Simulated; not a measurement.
## SnI2 (1T monolayer): the HSE06 gap against the k mesh of the hybrid

Wanted: the cheapest k mesh of the hybrid that holds the HSE06 gap of SnI2 (1T monolayer).

Program: the unnamed code. Level of theory: DFT, HSE06, plane waves, PAW. Results are calculated unless marked as measured.

### 1. Set-up

The cell holds 3 atoms: 1 Sn and 2 I. Its edges and angles: a = 4.575 Å, b = 4.575 Å, c = 30.510 Å, α = 90.0°, β = 90.0°, γ = 120.0°. Vacuum lies along c.

The structure was relaxed with PBE. The runs that relaxed it are not among those shown. Spin-orbit coupling is left out unless a step names it. The default PAW set here is soft_2. Its files were made with PBE. The Coulomb interaction is cut off across the vacuum.

### 2. k mesh of the hybrid: 3×3×1

The input, input.yaml:

```yaml
crystal:
  lattice:
    - [4.5754504877, 0.0, 0.0]
    - [-2.2877252439, 3.9624563561, 0.0]
    - [0.0, 0.0, 30.5097945232]
  atoms:
    - { symbol: Sn, position: [0.0, 0.0, 0.2949872374] }
    - { symbol: I, position: [0.3333333333, 0.6666666667, 0.3554831171] }
    - { symbol: I, position: [0.6666666667, 0.3333333333, 0.2344913577] }
  periodic: [true, true, false]
kpoints:
  mp_grid: { grid: [3, 3, 1] }
  band_path:
    path:
      - [0.0, 0.0, 0.0]
      - [0.5, 0.0, 0.0]
      - [0.3333333333, 0.3333333333, 0.0]
      - [0.1333333333, 0.1333333333, 0.0]
      - [0.05, 0.0, 0.0]
    npoints: 1
hamiltonian:
  xc: hse06
scf:
  occupations: { method: fixed }
  n_extra_bands: 5
output:
  eigenvalues: true
```

Launch:

```
$ dft run input.yaml --threads 3 --pin off --max-ram 92160MiB --backend cuda --events-out ev --progress --plain --runs-dir out --devices 1 --max-vram 13GiB  # rebuilt from the run's record
```

Numbers of over 12 decimals in the logs are rounded to 6 here.

The program printed:

```text
scf.n_extra_bands = 5 over 24 filled bands (N_el = 48.0): the run solves 29 bands
GPUs: using 1 of 1 available (devices: 1).
Engine: dft, x86_64-unknown-linux-gnu
Pseudopotentials: kind: paw
Pseudopotential: Sn, paw, valence charge 14, recommended cutoff 420 eV (normal), Sn.paw
Pseudopotential: I, paw, valence charge 17, recommended cutoff 420 eV (normal), I.paw
Functional definition: HSE06
  parameter a = 0.25
  parameter omega = 0.11/bohr
  exchange = pbe_x - a*pbe_x_sr(omega) + a*exact_x_sr(omega)
  correlation = pbe_c
davidson cushion auto → on  (no smearing: the cushion is to keep the highest requested band from converging to the state above it; pin scf.eigensolver.cushion to override)
device memory: the entry about to start is reckoned to put 4.2 GiB on a device that reports 55.9 GiB free (of which the cap on the GPU budget leaves the run 13.0 GiB)
GPU FFT provider: cuFFT
GPU libraries: cuBLAS 13.8.2, cuFFT 12.4.0, cuSOLVER 12.3.4
Crystal: 3 atoms, lattice volume = 553.143 Å³
Basis set: ecut = 420 eV, 10871 PW (Γ)
Bands: 29, of which v1, the nominal top of the filled ones, is band 24 counted from 1 (23 counted from 0)
Symmetry: 12 space group operations
Space group: P-3m1 (ITA 164), of the structure as read, at distance tolerance 8.2e-5 Å
k-points: 3 of 9
Non-local potential: Sn, projectors of the file, l = 0: 2, l = 1: 2, l = 2: 2, l = 3: 2
Non-local potential: I, projectors of the file, l = 0: 2, l = 1: 2, l = 2: 2, l = 3: 2
PAW form: soft (Blöchl's): semilocal exchange-correlation on the pseudo side does not see the compensation charge
PAW frozen core: Sn, regenerated for the run's functional, and the local potential with it (the file was generated under x = pbe(κ = 0.804, μ = 0.219515), c = pbe(β = 0.066725))
PAW frozen core: I, regenerated for the run's functional, and the local potential with it (the file was generated under x = pbe(κ = 0.804, μ = 0.219515), c = pbe(β = 0.066725))
PAW one-centre angular grid: Sn, 590 points (default); XC on 64 Gauss nodes
PAW one-centre angular grid: I, 590 points (default); XC on 96 Gauss nodes
Initial density: superposition of atomic densities (neutral atoms: chi_scale 0, normalization atom), corrected by the library's trained network
Initial wavefunctions: pseudopotential atomic-orbital guess
GPU buffer pool allocated for 221184 grid points (all kernels)
GPU transforms: local potential and band sums: pruned to the plane-wave sphere, on 30×30×216
Functional: x = pbe(κ = 0.804, μ = 0.219515), c = pbe(β = 0.066725), warm-up for x = pbe(κ = 0.804, μ = 0.219515) + 0.25 (exact − pbe) at short range (hse, ω = 0.207870 Å⁻¹), c = pbe(β = 0.066725); HSE06 as pw.x's `hse` composes it (authors' and Libxc's form: `xc: wpbeh`)
SCF iter   1: F=—  HF=-21051.626181 eV  |F-HF|=—  |Δ(HF+E_count)|=         —  Δρ=6.43e-4  dr2=1.01e-2  ethr=1.77e-3  ⟨swp⟩=17.7  Hψ=430  notcnv=0
preconditioner: auto → none  [insulator: Δε(μ)=2.130 eV  Ē_g=8.696 eV  n_scr=70 (ndim 8)  ℏωp=6.7 eV  f_vac=0.756]
SCF iter   2: F=—  HF=-21051.627399 eV  |F-HF|=—  |Δ(HF+E_count)|=   1.22e-3  Δρ=4.72e-4  dr2=6.20e-3  ethr=2.11e-5  ⟨swp⟩=7.3  Hψ=305  notcnv=0  defer=3
iter 3 solved again at ethr=3.94e-7 eV; its pass at ethr=1.29e-5 eV (dr2=1.89e-4 eV) is discarded
SCF iter   3: F=-21051.626518 eV  HF=-21051.626174 eV  |F-HF|=3.44e-4  |Δ(HF+E_count)|=   1.23e-3  Δρ=1.60e-4  dr2=1.96e-4  ethr=3.94e-7  ⟨swp⟩=4.7  Hψ=488  notcnv=0
SCF 1 stopped early in 3 iterations: F = -21051.626518 eV  dr2 = 1.96e-4
  greatest PAW one-centre occupation: 0.999 electrons in one spin orbital (limit 2), on the I atom at site 2 (counted from 0), in its partial waves of l = 2
device memory: the entry about to start is reckoned to put 5.2 GiB (of the 5.3 GiB reckoned in all, the device holds 0.1 GiB already) on a device that reports 55.9 GiB free (of which the cap on the GPU budget leaves the run 12.9 GiB)
GPU FFT provider: cuFFT
GPU libraries: cuBLAS 13.8.2, cuFFT 12.4.0, cuSOLVER 12.3.4
[...]
Frozen-core exchange: fock
SCF iter   1: F=—  HF=-21065.007300 eV  |F-HF|=—  |Δ(HF+E_count)|=         —  Δρ=1.62e-3  dr2=3.38e-2  ethr=4.09e-6  ⟨swp⟩=11.0  Hψ=449  notcnv=0
preconditioner: auto → none  [insulator: Δε(μ)=2.877 eV  Ē_g=9.896 eV  n_scr=70 (ndim 8)  ℏωp=6.7 eV  f_vac=0.756]
SCF iter   2: F=—  HF=-21065.000096 eV  |F-HF|=—  |Δ(HF+E_count)|=   7.20e-3  Δρ=7.60e-4  dr2=1.31e-2  ethr=4.09e-6  ⟨swp⟩=5.3  Hψ=320  notcnv=0
SCF iter   3: F=—  HF=-21064.997672 eV  |F-HF|=—  |Δ(HF+E_count)|=   2.42e-3  Δρ=3.33e-4  dr2=1.83e-3  ethr=4.09e-6  ⟨swp⟩=4.7  Hψ=292  notcnv=0
SCF iter   4: F=—  HF=-21065.004634 eV  |F-HF|=—  |Δ(HF+E_count)|=   6.96e-3  Δρ=2.81e-4  dr2=6.43e-4  ethr=1.86e-6  ⟨swp⟩=5.0  Hψ=312  notcnv=0
SCF iter   5: F=—  HF=-21065.004466 eV  |F-HF|=—  |Δ(HF+E_count)|=   1.69e-4  Δρ=7.65e-5  dr2=4.01e-5  ethr=1.25e-6  ⟨swp⟩=4.7  Hψ=216  notcnv=0  defer=1
SCF iter   6: F=-21065.004539 eV  HF=-21065.004544 eV  |F-HF|=4.56e-6  |Δ(HF+E_count)|=   7.80e-5  Δρ=3.17e-5  dr2=7.45e-6  ethr=6.59e-8  ⟨swp⟩=6.0  Hψ=269  notcnv=0  defer=1
SCF 2 stopped early in 6 iterations: F = -21065.004539 eV  dr2 = 7.45e-6
hybrid outer 1: dexx = +7.632e-3 eV, tail = 7.28e-5 eV
GPU FFT provider: cuFFT
GPU libraries: cuBLAS 13.8.2, cuFFT 12.4.0, cuSOLVER 12.3.4
GPU buffer pool allocated for 221184 grid points (all kernels)
GPU transforms: local potential and band sums: pruned to the plane-wave sphere, on 30×30×216
Exchange kernel: α = 0.2500, screened, ω = 0.2079 Å⁻¹, Wigner–Seitz truncation, v(0) = 1017.3614 eV·Å³, q-mesh 3×3×1, nearest image of the exchange supercell L = 13.73 Å, pair-density grid 27×27×216, without the augmentation charges, whose exchange is taken in its separable form by FFT convolution over the k-point mesh (the finest that the files' search goes to), smooth part of the exact exchange by density-matrix convolution in up to 4.89 GiB of GPU memory as planned if the GPU has room (build and FFT work areas not counted)
Frozen-core exchange: fock
SCF iter   1: F=—  HF=-21065.004198 eV  |F-HF|=—  |Δ(HF+E_count)|=         —  Δρ=1.32e-5  dr2=1.94e-6  ethr=7.58e-7  ⟨swp⟩=4.0  Hψ=210  notcnv=0
preconditioner: auto → none  [insulator: Δε(μ)=2.834 eV  Ē_g=9.878 eV  n_scr=70 (ndim 8)  ℏωp=6.7 eV  f_vac=0.757]
SCF iter   2: F=—  HF=-21065.004199 eV  |F-HF|=—  |Δ(HF+E_count)|=   1.00e-6  Δρ=6.30e-6  dr2=2.75e-7  ethr=3.83e-9  ⟨swp⟩=5.0  Hψ=310  notcnv=0
iter 3 solved again at ethr=3.64e-11 eV; its pass at ethr=4.80e-10 eV (dr2=1.75e-8 eV) is discarded
SCF iter   3: F=-21065.004199 eV  HF=-21065.004199 eV  |F-HF|=3.27e-10  |Δ(HF+E_count)|=   6.97e-8  Δρ=2.34e-6  dr2=2.83e-8  ethr=3.64e-11  ⟨swp⟩=3.7  Hψ=458  notcnv=0
SCF 3 converged in 3 iterations: F = -21065.004199 eV  dr2 = 2.83e-8
hybrid outer 2: dexx = +7.842e-7 eV, tail = 8.83e-8 eV, Δε = 3.12e-3 eV (about 1.88e-4 eV left of the loop's levels)
device memory: the entry about to start is reckoned to put 1.5 GiB on a device that reports 57.9 GiB free (of which the cap on the GPU budget leaves the run 13.0 GiB)
NSCF: frozen V_eff on 5 k-points
hybrid SCF converged: 2 outer / 9 inner (+3 warm-up), last move |dexx| = 7.84e-7 eV, tail = 8.83e-8 eV
Stability not checked: this state was not tested for a lower state beside it, because the functional holds exact exchange (a hybrid, or Hartree-Fock), whose exchange loop this test does not read (fock_operator; see scf.lower_state_search)
Free energy (F): -21065.004199 eV
Frozen-core exchange: fock
Harris-Foulkes:  -21065.004199 eV  (|F-HF|=3.27e-10)
Internal energy: -21065.004199 eV  (E = F + TS)
E sigma→0 (E₀):  -21065.004199 eV
Fermi energy:    -6.623079 eV
--- Per-component energies (eV) ---
  E_band       = -1557.840524
  E_kinetic    = 558.905296
  E_local      = -71288.626892  (includes V_loc(G=0)·N_el)
  E_nonlocal   = -217.041466
  E_hartree    = 35510.958438
  E_xc         = -506.851038
  E_vxc        = -282.172108  (∫ρ·V_xc dr)
  E_exx        = -136.192606  (= α·E_x^exact, valence–valence)
  E_paw        = -13772.018441  (= ΣΔE_a)
  E_vpaw       = -1078.440222  (= ΣTr[D̂ρ^β])
  E_aug_tail   = -0.000015  (compensation charges beyond the density's cutoff)
  E_ewald      = 28786.318694
  E_core_change = -0.456169  (= ΣΔE_core)
  E_smearing   = -0.000000  (= −TS)
  E_closure    = -0.000000  (closes the sum)
  Σ components = -21065.004199   (vs F -21065.004199, Δ=0.00e0)
--- Band table (eV) ---
  k-point 0: bands = [... 20 lower, -7.8707, -7.6964, -7.6964, -6.8801, -3.7886, -2.9222, -2.9222, -0.4672, ... 1 higher]
  k-point 1: bands = [... 20 lower, -8.6565, -7.9443, -7.7327, -6.8510, -3.0339, -2.2999, -2.0107, -0.3135, ... 1 higher]
  k-point 2: bands = [... 20 lower, -9.3433, -8.0090, -8.0090, -6.6231, -2.2559, -2.2559, -1.7324, 1.0441, ... 1 higher]
  the weakly bound empty levels are not read free of the cell's end (exact_exchange)
```

Run time: 19 s. Hardware: 1 × NVIDIA H100 80GB HBM3 (shared by 6 runs) with 3 threads of AMD EPYC 7R13 (Zen 3), shared host; peak memory 1.6 GiB; 26 s of CPU time.

Numbers from this step:

- gap: 2.708 eV
- valence top at: k = (0.133, 0.133, 0.000)
- conduction bottom at: Γ
- least direct gap: 3.091 eV
- exact-exchange fraction: 0.25

The gap is indirect, with the least direct gap 0.38 eV higher.

### 3. k mesh of the hybrid: 6×6×1

Edit input.yaml of step 2 so:

```diff
@@ -11,3 +11,3 @@
 kpoints:
-  mp_grid: { grid: [3, 3, 1] }
+  mp_grid: { grid: [6, 6, 1] }
   band_path:
```

The program printed:

```text
[...]
GPUs: using 1 of 1 available (devices: 1).
[...]
GPU FFT provider: cuFFT
GPU libraries: cuBLAS 13.8.2, cuFFT 12.4.0, cuSOLVER 12.3.4
Crystal: 3 atoms, lattice volume = 553.143 Å³
Basis set: ecut = 420 eV, 10871 PW (Γ)
Bands: 29, of which v1, the nominal top of the filled ones, is band 24 counted from 1 (23 counted from 0)
[... 1 set-up line as in the run before ...]
[...]
k-points: 7 of 36
[...]
k-point 0: bands = [... 20 lower, -7.8691, -7.6944, -7.6944, -6.8877, -3.8016, -2.9254, -2.9254, -0.4660, ... 1 higher]
  k-point 1: bands = [... 20 lower, -8.2230, -8.0151, -7.6371, -6.5351, -3.3062, -2.7192, -2.6649, -0.2067, ... 1 higher]
  k-point 2: bands = [... 20 lower, -8.6574, -7.9476, -7.7322, -6.8556, -3.0427, -2.3013, -2.0145, -0.3203, ... 1 higher]
  k-point 6: bands = [... 20 lower, -9.3499, -8.0126, -8.0126, -6.6275, -2.2602, -2.2602, -1.7347, 1.0408, ... 1 higher]
  the weakly bound empty levels are not read free of the cell's end (exact_exchange)
[key lines of the parts left out:]
Free energy (F): -21064.994098 eV
Fermi energy:    -6.535057 eV
```

Wall time 33 s (1 × NVIDIA H100 80GB HBM3 (shared by 6 runs) with 3 threads); peak memory 2 GiB.

Numbers from this step:

```yaml
gap: 2.703 eV
valence_top_at: k = (0.133, 0.133, 0.000)
conduction_bottom_at: Γ
least_direct_gap: 3.086 eV
```

The gap is 2.703 eV, −0.005 eV from the run before at this level.

### 4. The series

Differences are against the last row; a negative gap means that bands overlap, and a run with a band path holds that path's time. Times are wall times on 1 × NVIDIA H100 80GB HBM3 (shared by 6 runs) with 3 threads of AMD EPYC 7R13 (Zen 3), shared host, good to a factor of about two.

| k mesh of the hybrid | gap (eV) | direct gap (eV) | gap error (eV) | energy error (meV/atom) | irreducible k | time |
| --- | --- | --- | --- | --- | --- | --- |
| 3×3×1 | 2.708 | 3.091 | +0.005 | −3.4 | 3 | 19 s |
| 6×6×1 | 2.703 | 3.086 | +0.000 | +0.0 | 7 | 33 s |

### 5. Outcome

| Quantity | Value |
| --- | --- |
| 3×3×1 | 2.708 eV |
| 6×6×1 | 2.703 eV |

The gap holds to 0.02 eV from 3×3×1 on, the cheapest setting tried. At 3×3×1 the gap is off by +0.005 eV and the energy by −3 meV/atom. The gap is read over the mesh and added points near the edges, so meshes differ mainly through the density and, for a hybrid, the exchange operator.

[Paths, hosts, dates, memory and timing lines, banners, echoed tables and standing remarks are left out of the program output.]

[Logs are printed without paths, hosts, clocks, repeated set-up lines and the standing remarks that a program may print on its own settings, such as how far it seeks lower states.]

[Runs of the session that timed out or met a known fault of the program may be left out.]

[Cells called generated may have been cut or substituted from an entry of the Crystallography Open Database or the Materials Project.]

[Hosts, paths, dates, database ids (printed as entryN), source tags and the programs' standing remarks are cut or masked in the printed files.]
